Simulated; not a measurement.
# The 1T-SrClBr monolayer between two gates

Wanted: Fermi level and gate voltage of the 1T-SrClBr monolayer as it is charged.

Calculated with an electronic-structure code; plane-wave DFT, LDA, built-in PAW.

### Step 1. Set-up

The cell holds 3 atoms: 1 Br, 1 Sr and 1 Cl. Its edges and angles: a = 4.133 Å, b = 4.133 Å, c = 38.170 Å, α = 90.0°, β = 90.0°, γ = 120.0°. Vacuum lies along c.

### Step 2. Relaxing the slab

The starting cell is a guess, so the in-plane lattice and the atoms are relaxed first, with the slab cut off from its images along the normal.

File input.yaml:

```yaml
crystal:
  lattice:
    - [4.133165, 0.0, 0.0]
    - [-2.0665825, 3.579425888, 0.0]
    - [0.0, 0.0, 38.1701222592]
  atoms:
    - { symbol: Br, position: [0.6666666667, 0.3333333333, 0.4532340736] }
    - { symbol: Sr, position: [0.0, 0.0, 0.5039395473] }
    - { symbol: Cl, position: [0.3333333333, 0.6666666667, 0.5467659264] }
  periodic: [true, true, false]
kpoints:
  mp_grid: { grid: [12, 12, 1] }
hamiltonian:
  xc: lda
scf:
  occupations: { method: fermi_dirac, width: 0.05 }
  convergence: { dr2_threshold: 1.0e-09 }
relax:
  f_tol: 0.004
  max_steps: 90
  cell: {}
output:
  write_potential: true
  write_density: true
  volumetric_format: npy
```

Started as:

```console
$ dft run input.yaml --threads 4 --pin off --max-ram 6144MiB --backend cpu --events-out ev --progress --plain --runs-dir out
```

Numbers of over 12 decimals in the logs are rounded to 6 here.

What it wrote:

```text
Warning: relax.cell: scf.convergence.dr2_threshold = 1e-9 eV is looser than the 1.62912247083e-10 eV advised for a relaxation that steers and ends on the stress (1e-10 eV for each atom of the cell: 3, times the square of relax.cell.stress_2d_tol = 0.05 N/m over 13.6 Å (the atoms' height at the walk's start and 5 Å past either face), 3.685e-2 GPa, over a crystal's default 0.05). What an SCF threshold leaves in a stress goes as its square root, and in the free energy as the threshold itself, and one threshold admits the most on a small cell: [figures from the program's tests cut] Set scf.convergence.dr2_threshold to 1.62912247083e-10 eV or tighter. [rest of the remark cut]
Engine: dft, aarch64-unknown-linux-gnu
Pseudopotentials: kind: paw
Pseudopotential: Br, paw, valence charge 7, recommended cutoff 420 eV (normal), Br.paw
Pseudopotential: Sr, paw, valence charge 10, recommended cutoff 420 eV (normal), Sr.paw
Pseudopotential: Cl, paw, valence charge 7, recommended cutoff 420 eV (normal), Cl.paw
Functional definition: SPW92
  exchange = slater_x
  correlation = pw_c
Crystal: 3 atoms, lattice volume = 564.702 Å³
Basis set: ecut = 420 eV, 10879 PW (Γ)
Bands: 16, of which v1, the nominal top of the filled ones, is band 12 counted from 1 (11 counted from 0)
Symmetry: 6 space group operations
Space group: P3m1 (ITA 156), of the structure as read, at distance tolerance 8.3e-5 Å
k-points: 19 of 144 (time reversal used)
Non-local potential: Br, projectors of the file, l = 0: 2, l = 1: 2, l = 2: 2
Non-local potential: Sr, projectors of the file, l = 0: 3, l = 1: 2, l = 2: 2
Non-local potential: Cl, projectors of the file, l = 0: 2, l = 1: 2, l = 2: 2
PAW form: soft (Blöchl's): semilocal exchange-correlation on the pseudo side does not see the compensation charge
PAW frozen core: Br, regenerated for the run's functional, and the local potential with it (the file was generated under x = pbe(κ = 0.804, μ = 0.219515), c = pbe(β = 0.066725))
PAW frozen core: Sr, regenerated for the run's functional, and the local potential with it (the file was generated under x = pbe(κ = 0.804, μ = 0.219515), c = pbe(β = 0.066725))
PAW frozen core: Cl, regenerated for the run's functional, and the local potential with it (the file was generated under x = pbe(κ = 0.804, μ = 0.219515), c = pbe(β = 0.066725))
PAW one-centre angular grid: Br, 110 points (default); XC on 64 Gauss nodes
PAW one-centre angular grid: Sr, 110 points (default); XC on 64 Gauss nodes
PAW one-centre angular grid: Cl, 110 points (default); XC on 64 Gauss nodes
Initial density: superposition of atomic densities (neutral atoms: chi_scale 0, normalization atom), corrected by the library's trained network
Initial wavefunctions: pseudopotential atomic-orbital guess
Functional: x = slater, c = lda
SCF iter   1: F=—  HF=-7188.710229 eV  |F-HF|=—  |Δ(HF+E_count)|=         —  Δρ=2.19e-3  dr2=3.18e-2  ethr=1.77e-3  ⟨swp⟩=22.5  Hψ=4297  notcnv=0
preconditioner: auto → Resta (q_TF=auto, 1.612 Å⁻¹)  ε∞=1.3  [insulator: Δε(μ)=4.249 eV  Ē_g=13.277 eV  σ=0.050 eV  W_gap=1.00  n_scr=18 (ndim 8)  ℏωp=7.3 eV  f_vac=0.806  D(μ)=0.00/eV (n_scr^D=0)  ε∞_Penn≈1.3  vacuum switching on, ρ_ref=1.3e-2 e/Å³]
SCF iter   2: F=—  HF=-7188.704477 eV  |F-HF|=—  |Δ(HF+E_count)|=   5.75e-3  Δρ=1.07e-3  dr2=5.19e-3  ethr=1.33e-4  ⟨swp⟩=4.4  Hψ=934  notcnv=0
SCF iter   3: F=—  HF=-7188.703874 eV  |F-HF|=—  |Δ(HF+E_count)|=   6.03e-4  Δρ=4.86e-4  dr2=1.30e-3  ethr=2.16e-5  ⟨swp⟩=3.2  Hψ=606  notcnv=0
SCF iter   4: F=—  HF=-7188.703913 eV  |F-HF|=—  |Δ(HF+E_count)|=   3.99e-5  Δρ=8.13e-5  dr2=1.36e-4  ethr=5.41e-6  ⟨swp⟩=2.6  Hψ=517  notcnv=0
SCF iter   5: F=—  HF=-7188.703901 eV  |F-HF|=—  |Δ(HF+E_count)|=   1.20e-5  Δρ=2.32e-5  dr2=9.22e-6  ethr=5.66e-7  ⟨swp⟩=3.2  Hψ=529  notcnv=0
SCF iter   6: F=—  HF=-7188.703910 eV  |F-HF|=—  |Δ(HF+E_count)|=   8.10e-6  Δρ=1.10e-5  dr2=4.76e-7  ethr=3.84e-8  ⟨swp⟩=2.4  Hψ=449  notcnv=0
SCF iter   7: F=—  HF=-7188.704005 eV  |F-HF|=—  |Δ(HF+E_count)|=   9.52e-5  Δρ=2.44e-6  dr2=3.14e-8  ethr=1.98e-9  ⟨swp⟩=3.0  Hψ=647  notcnv=0
SCF iter   8: F=—  HF=-7188.704005 eV  |F-HF|=—  |Δ(HF+E_count)|=   2.61e-9  Δρ=4.26e-7  dr2=1.56e-9  ethr=1.31e-10  ⟨swp⟩=2.8  Hψ=645  notcnv=0
SCF iter   9: F=-7188.704005 eV  HF=-7188.704005 eV  |F-HF|=3.55e-11  |Δ(HF+E_count)|=  2.88e-10  Δρ=1.08e-7  dr2=7.75e-11  ethr=4.17e-12  ⟨swp⟩=12.4  Hψ=2634  notcnv=0
SCF 1 converged in 9 iterations: F = -7188.704005 eV  dr2 = 7.75e-11
  greatest PAW one-centre occupation: 0.987 electrons in one spin orbital (limit 2), on the Sr atom at site 1 (counted from 0), in its partial waves of l = 0
relax step   1: F+E_penalty+E_count = -7188.70400466 eV  Δ(F+E_penalty+E_count) = +0.000e0 eV  max|allowed force component| = 8.939e-1 eV/Å  Δτ_max = 0.0000 Å  P = -0.158 N/m  Ω = 564.702 Å³  fix = [c, alpha, beta]  reactions: c -0.000 N/m  (9 SCF iters, accepted)
Crystal: 3 atoms, lattice volume = 573.185 Å³
Basis set: ecut = 420 eV, 11089 PW (Γ)
Initial density: handed on by an earlier stage of this run
Initial wavefunctions: those handed on with the density
iter 1 solved again at ethr=6.39e-4 eV; its pass at ethr=3.10e-3 eV (dr2=1.53e-1 eV) is discarded
SCF iter   1: F=—  HF=-7188.924594 eV  |F-HF|=—  |Δ(HF+E_count)|=         —  Δρ=2.69e-3  dr2=1.74e-1  ethr=6.39e-4  ⟨swp⟩=2.0  Hψ=3563  notcnv=0
eigensolver tolerance schedule calibrated: the retry pair's looser diagonalisation under-reported the residual by θ = 0.12 (0.17/decade); ethr = c·dr2/N_el runs at the constant in force after the calibration composes with the one it found (an armed cap, an earlier calibration), c = 3.3e-2
preconditioner: auto → Resta (q_TF=auto, 1.608 Å⁻¹)  ε∞=1.3  [insulator: Δε(μ)=4.723 eV  Ē_g=13.521 eV  σ=0.050 eV  W_gap=1.00  n_scr=18 (ndim 8)  ℏωp=7.3 eV  f_vac=0.814  D(μ)=0.00/eV (n_scr^D=0)  ε∞_Penn≈1.3  vacuum switching on, ρ_ref=1.3e-2 e/Å³]
SCF iter   2: F=—  HF=-7188.879090 eV  |F-HF|=—  |Δ(HF+E_count)|=   4.55e-2  Δρ=1.25e-3  dr2=2.11e-2  ethr=2.42e-4  ⟨swp⟩=5.9  Hψ=1107  notcnv=0
SCF iter   3: F=—  HF=-7188.873474 eV  |F-HF|=—  |Δ(HF+E_count)|=   5.62e-3  Δρ=4.82e-4  dr2=1.36e-3  ethr=2.92e-5  ⟨swp⟩=4.1  Hψ=773  notcnv=0
SCF iter   4: F=—  HF=-7188.873239 eV  |F-HF|=—  |Δ(HF+E_count)|=   2.36e-4  Δρ=1.82e-4  dr2=5.22e-4  ethr=1.89e-6  ⟨swp⟩=2.8  Hψ=693  notcnv=0
SCF iter   5: F=—  HF=-7188.873114 eV  |F-HF|=—  |Δ(HF+E_count)|=   1.24e-4  Δρ=5.28e-5  dr2=1.09e-5  ethr=7.25e-7  ⟨swp⟩=3.1  Hψ=587  notcnv=0
SCF iter   6: F=—  HF=-7188.873122 eV  |F-HF|=—  |Δ(HF+E_count)|=   7.63e-6  Δρ=1.02e-5  dr2=7.15e-7  ethr=1.51e-8  ⟨swp⟩=3.5  Hψ=708  notcnv=0
[...]
SCF iter   1: F=—  HF=-7188.903858 eV  |F-HF|=—  |Δ(HF+E_count)|=         —  Δρ=5.32e-4  dr2=3.49e-3  ethr=1.30e-5  ⟨swp⟩=3.9  Hψ=3628  notcnv=0
preconditioner: auto → Resta (q_TF=auto, 1.600 Å⁻¹)  ε∞=1.3  [insulator: Δε(μ)=5.111 eV  Ē_g=13.551 eV  σ=0.050 eV  W_gap=1.00  n_scr=18 (ndim 8)  ℏωp=7.2 eV  f_vac=0.817  D(μ)=0.00/eV (n_scr^D=0)  ε∞_Penn≈1.3  vacuum switching on, ρ_ref=1.3e-2 e/Å³]
SCF iter   2: F=—  HF=-7188.902997 eV  |F-HF|=—  |Δ(HF+E_count)|=   8.61e-4  Δρ=2.48e-4  dr2=4.85e-4  ethr=1.30e-5  ⟨swp⟩=2.0  Hψ=418  notcnv=0
SCF iter   3: F=—  HF=-7188.902894 eV  |F-HF|=—  |Δ(HF+E_count)|=   1.03e-4  Δρ=1.11e-4  dr2=1.10e-4  ethr=2.02e-6  ⟨swp⟩=3.3  Hψ=560  notcnv=0
SCF iter   4: F=—  HF=-7188.902882 eV  |F-HF|=—  |Δ(HF+E_count)|=   1.19e-5  Δρ=2.93e-5  dr2=1.23e-5  ethr=4.56e-7  ⟨swp⟩=3.0  Hψ=554  notcnv=0
SCF iter   5: F=—  HF=-7188.902882 eV  |F-HF|=—  |Δ(HF+E_count)|=   4.47e-7  Δρ=1.45e-5  dr2=8.91e-7  ethr=5.12e-8  ⟨swp⟩=3.3  Hψ=604  notcnv=0
SCF iter   6: F=—  HF=-7188.902977 eV  |F-HF|=—  |Δ(HF+E_count)|=   9.53e-5  Δρ=2.72e-6  dr2=4.38e-8  ethr=3.71e-9  ⟨swp⟩=2.9  Hψ=590  notcnv=0
SCF iter   7: F=—  HF=-7188.902977 eV  |F-HF|=—  |Δ(HF+E_count)|=   7.76e-9  Δρ=7.26e-7  dr2=1.72e-9  ethr=1.82e-10  ⟨swp⟩=3.3  Hψ=644  notcnv=0
SCF iter   8: F=-7188.902977 eV  HF=-7188.902977 eV  |F-HF|=2.18e-11  |Δ(HF+E_count)|=  2.26e-10  Δρ=1.74e-7  dr2=1.47e-10  ethr=4.17e-12  ⟨swp⟩=12.0  Hψ=2506  notcnv=0
SCF 3 converged in 8 iterations: F = -7188.902977 eV  dr2 = 1.47e-10
relax step   3: F+E_penalty+E_count = -7188.90297699 eV  Δ(F+E_penalty+E_count) = -2.975e-2 eV  max|allowed force component| = 1.752e-2 eV/Å  Δτ_max = 0.0502 Å  P = +0.941 N/m  Ω = 589.391 Å³  energy of the carried Pulay correction = -2.812e-4 eV  fix = [c, alpha, beta]  reactions: c +0.000 N/m  (8 SCF iters, accepted)
[...]
relax step   4: F+E_penalty+E_count = -7188.93094722 eV  Δ(F+E_penalty+E_count) = -2.797e-2 eV  max|allowed force component| = 5.122e-3 eV/Å  Δτ_max = 0.0757 Å  P = +0.107 N/m  Ω = 625.150 Å³  energy of the carried Pulay correction = -6.680e-4 eV  fix = [c, alpha, beta]  reactions: c +0.000 N/m  (8 SCF iters, accepted)
[...]
relax step   5: F+E_penalty+E_count = -7188.93128698 eV  Δ(F+E_penalty+E_count) = -3.398e-4 eV  max|allowed force component| = 1.155e-3 eV/Å  Δτ_max = 0.0090 Å  P = +0.006 N/m  Ω = 629.737 Å³  energy of the carried Pulay correction = -7.159e-4 eV  fix = [c, alpha, beta]  reactions: c +0.000 N/m  (6 SCF iters, accepted)
Initial wavefunctions: pseudopotential atomic-orbital guess (no wavefunctions were taken with the density)
iter 1 solved again at ethr=1.52e-6 eV; its pass at ethr=3.10e-3 eV (dr2=3.64e-4 eV) is discarded
SCF iter   1: F=—  HF=-7188.931940 eV  |F-HF|=—  |Δ(HF+E_count)|=         —  Δρ=3.95e-5  dr2=1.23e-6  ethr=1.52e-6  ⟨swp⟩=5.3  Hψ=5484  notcnv=0
eigensolver tolerance schedule: the retry pair's looser diagonalisation over-reported the residual by 295.86 of it (diagonalisation noise at 0.17 of the residual, at the tolerance the schedule requests for it); recorded, not acted on — ethr = c·dr2/N_el stays at c = 1.0e-1
preconditioner: auto → Resta (q_TF=auto, 1.583 Å⁻¹)  ε∞=1.3  [insulator: Δε(μ)=5.264 eV  Ē_g=13.477 eV  σ=0.050 eV  W_gap=1.00  n_scr=18 (ndim 8)  ℏωp=6.9 eV  f_vac=0.821  D(μ)=0.00/eV (n_scr^D=0)  ε∞_Penn≈1.3  vacuum switching on, ρ_ref=1.3e-2 e/Å³]
SCF iter   2: F=—  HF=-7188.932144 eV  |F-HF|=—  |Δ(HF+E_count)|=   2.04e-4  Δρ=1.98e-5  dr2=3.47e-7  ethr=5.11e-9  ⟨swp⟩=3.8  Hψ=817  notcnv=0
SCF iter   3: F=—  HF=-7188.932163 eV  |F-HF|=—  |Δ(HF+E_count)|=   1.89e-5  Δρ=4.73e-6  dr2=2.29e-7  ethr=1.45e-9  ⟨swp⟩=3.2  Hψ=609  notcnv=0
SCF iter   4: F=—  HF=-7188.932164 eV  |F-HF|=—  |Δ(HF+E_count)|=   1.26e-6  Δρ=8.47e-7  dr2=6.12e-9  ethr=9.54e-10  ⟨swp⟩=2.2  Hψ=454  notcnv=0
SCF iter   5: F=—  HF=-7188.932164 eV  |F-HF|=—  |Δ(HF+E_count)|=   5.23e-8  Δρ=2.80e-7  dr2=1.12e-9  ethr=2.55e-11  ⟨swp⟩=3.5  Hψ=702  notcnv=0
SCF iter   6: F=-7188.932164 eV  HF=-7188.932164 eV  |F-HF|=1.83e-10  |Δ(HF+E_count)|=   1.33e-9  Δρ=9.54e-8  dr2=3.31e-11  ethr=4.17e-12  ⟨swp⟩=19.9  Hψ=3006  notcnv=0
SCF 6 converged in 6 iterations: F = -7188.932164 eV  dr2 = 3.31e-11
relax step   6: F+E_penalty+E_count = -7188.93216384 eV  Δ(F+E_penalty+E_count) = -8.769e-4 eV  max|allowed force component| = 1.400e-3 eV/Å  Δτ_max = 0.0000 Å  P = +0.009 N/m  Ω = 629.737 Å³  fix = [c, alpha, beta]  reactions: c +0.000 N/m  stress off target by 9.42e-3 N/m on what of the cell is left free  SCF on the basis re-selected at this cell (its energy is not comparable with the rows above)  (6 SCF iters)
basis re-selected at this cell: Δ(F+E_penalty+E_count) = -8.769e-4 eV, ΔP = +0.003 N/m vs the last step (what re-selecting the basis moved, of the pressure what is left beyond the Pulay correction that the steps carried, after the strain that the cell walked since its last selection, with what the two solves' SCF thresholds leave and, on support functions, any second-order correction that the steps lacked; it is no m [...]
WARN: The output density's exchange-correlation potential varies sharply where the density is thin. Do not read a vacuum level from v_tot or v_xc, or from such a field of the output density. On a cell that repeats whose density bears no net charge and no dipole along the vacuum's axis use v_es (v_loc + v_h of the components); under efield.dipole_correction with no amplitude use v_es + v_field, which holds any externa [...]
SCF converged after 6 iterations
Free energy (F): -7188.932164 eV
Harris-Foulkes:  -7188.932164 eV  (|F-HF|=1.83e-10)
Internal energy: -7188.932164 eV  (E = F + TS)
E sigma→0 (E₀):  -7188.932164 eV
Fermi energy:    -5.112458 eV
--- Per-component energies (eV) ---
  E_band       = -399.595267
  E_kinetic    = 542.227018
  E_local      = -26785.738829  (includes V_loc(G=0)·N_el)
  E_nonlocal   = 308.405912
  E_hartree    = 12989.334423
  E_xc         = -539.674948
  E_vxc        = -389.316103  (∫ρ·V_xc dr)
  E_paw        = -5383.114345  (= ΣΔE_a)
  E_vpaw       = -53.842387  (= ΣTr[D̂ρ^β])
  E_aug_tail   = 0.000097  (compensation charges beyond the density's cutoff)
  E_ewald      = 11678.937369
  E_core_change = 0.691138  (= ΣΔE_core)
  E_smearing   = -0.000000  (= −TS)
  E_closure    = -0.000000  (closes the sum)
  Σ components = -7188.932164   (vs F -7188.932164, Δ=0.00e0)
--- Forces (eV/Å), atoms counted from 1 ---
  atom   1  Br     0.00000000     0.00000000     0.00080697
  atom   2  Sr    -0.00000000    -0.00000000    -0.00114085
  atom   3  Cl     0.00000000    -0.00000000     0.00111252
  max |Σ_I F_I| component: 7.79e-4 eV/Å
--- 2D stress c σ (N/m, compression-positive) ---
        0.009421       0.000000       0.000000
        0.000000       0.009421      -0.000000
        0.000000      -0.000000       0.000000
  P = ½ c Tr σ = 0.0094 N/m
--- Band table (eV; the first three rows and the last of 19) ---
  k-point 0: bands = [... 8 lower, -9.1530, -8.0224, -7.8187, -7.8187, -2.5545, -1.4870, -1.4870, -1.1361]
  k-point 1: bands = [... 8 lower, -9.1402, -8.0193, -7.8874, -7.8440, -2.3865, -1.6172 (-1.6172°), -1.3955, -1.0839]
  k-point 2: bands = [... 8 lower, -9.1064, -8.1965, -7.9096, -7.8811, -2.0770, -1.6810 (-1.6810°), -1.1385, -1.0049]
  k-point 18: bands = [... 8 lower, -9.0138, -8.4655, -8.2849, -8.1306, -1.3343, -1.3121, -0.8353, 0.6091]
  ° read free of the cell's end (the report's vacuum.weakly_bound_levels)
--- Relaxed structure (5 steps of the walk, 5 accepted, 1 SCFs on fresh bases) ---
  F+E_penalty+E_count = -7188.93216384 eV   max|allowed force component| = 1.400e-3 eV/Å   (the final SCF, on the basis selected at the relaxed cell)
  cell:  # Å, volume = 629.7371 Å³
    - [4.364682, 0.0, 0]
    - [-2.182341, 3.779925, 0]
    - [0, 0, 38.1701222592]
  atoms:
    - { symbol: Br, position: [0.666667, 0.333333, 0.461920] }
    - { symbol: Sr, position: [0, -1.392431536920136e-19, 0.503587] }
    - { symbol: Cl, position: [0.333333, 0.666667, 0.538433] }
```

Run time: 32 s. Hardware: 4 threads of Arm Neoverse V1, shared host; peak memory 0.79 GiB.

Step by step:

```tsv
step	energy less that of the first step (eV)	largest force component (eV/Å)	volume (Å³)
1	0.0000	0.8939	564.70
2	-0.1692	0.0685	573.18
3	-0.1990	0.0175	589.39
4	-0.2269	0.0051	625.15
5	-0.2273	0.0012	629.74
6*	-0.2282	0.0014	629.74
```

Relaxation steps marked * repeat the geometry before them on a plane-wave basis chosen anew for their cell, so energy and pressure can jump there.

Forces are held to the 6 operations that the run works with; a distortion that breaks them can't arise in this run.

```tsv
cell as run	before	after	change
a (Å)	4.133	4.365	+5.6 %
b (Å)	4.133	4.365	+5.6 %
```

The atoms that moved most (Å, along periodic axes as changes of fractional coordinates times the final cell, across vacuum about the mean position):

```tsv
atom	dx	dy	dz	length
Br1	0.000	0.000	0.332	0.332
Cl3	0.000	0.000	-0.318	0.318
Sr2	0.000	0.000	-0.013	0.013
```

The relaxed structure:

```
Br Sr Cl
1.0
     4.36468    0.00000    0.00000
    -2.18234    3.77993    0.00000
     0.00000    0.00000   38.17012
Br Sr Cl
1 1 1
Direct
  0.66667 0.33333 0.46192
  0.00000 0.00000 0.50359
  0.33333 0.66667 0.53843
```

Numbers from this step:

* gap on the k-mesh: 5.264 eV

The lattice constant a goes from 4.133 to 4.365 Å.

[end of part 1 of 3]

[Logs are printed without paths, hosts, clocks, repeated set-up lines and the standing remarks that a program may print on its own settings, such as how far it seeks lower states.]

[Hosts, paths, dates, database ids (printed as entryN), source tags and the programs' standing remarks are cut or masked in the printed files.]

[Maps of the electrostatic potential energy from the program leave out the sawtooth potential of an applied field or a dipole correction, so their vacuum need not be flat; planar profiles and work functions include it.]
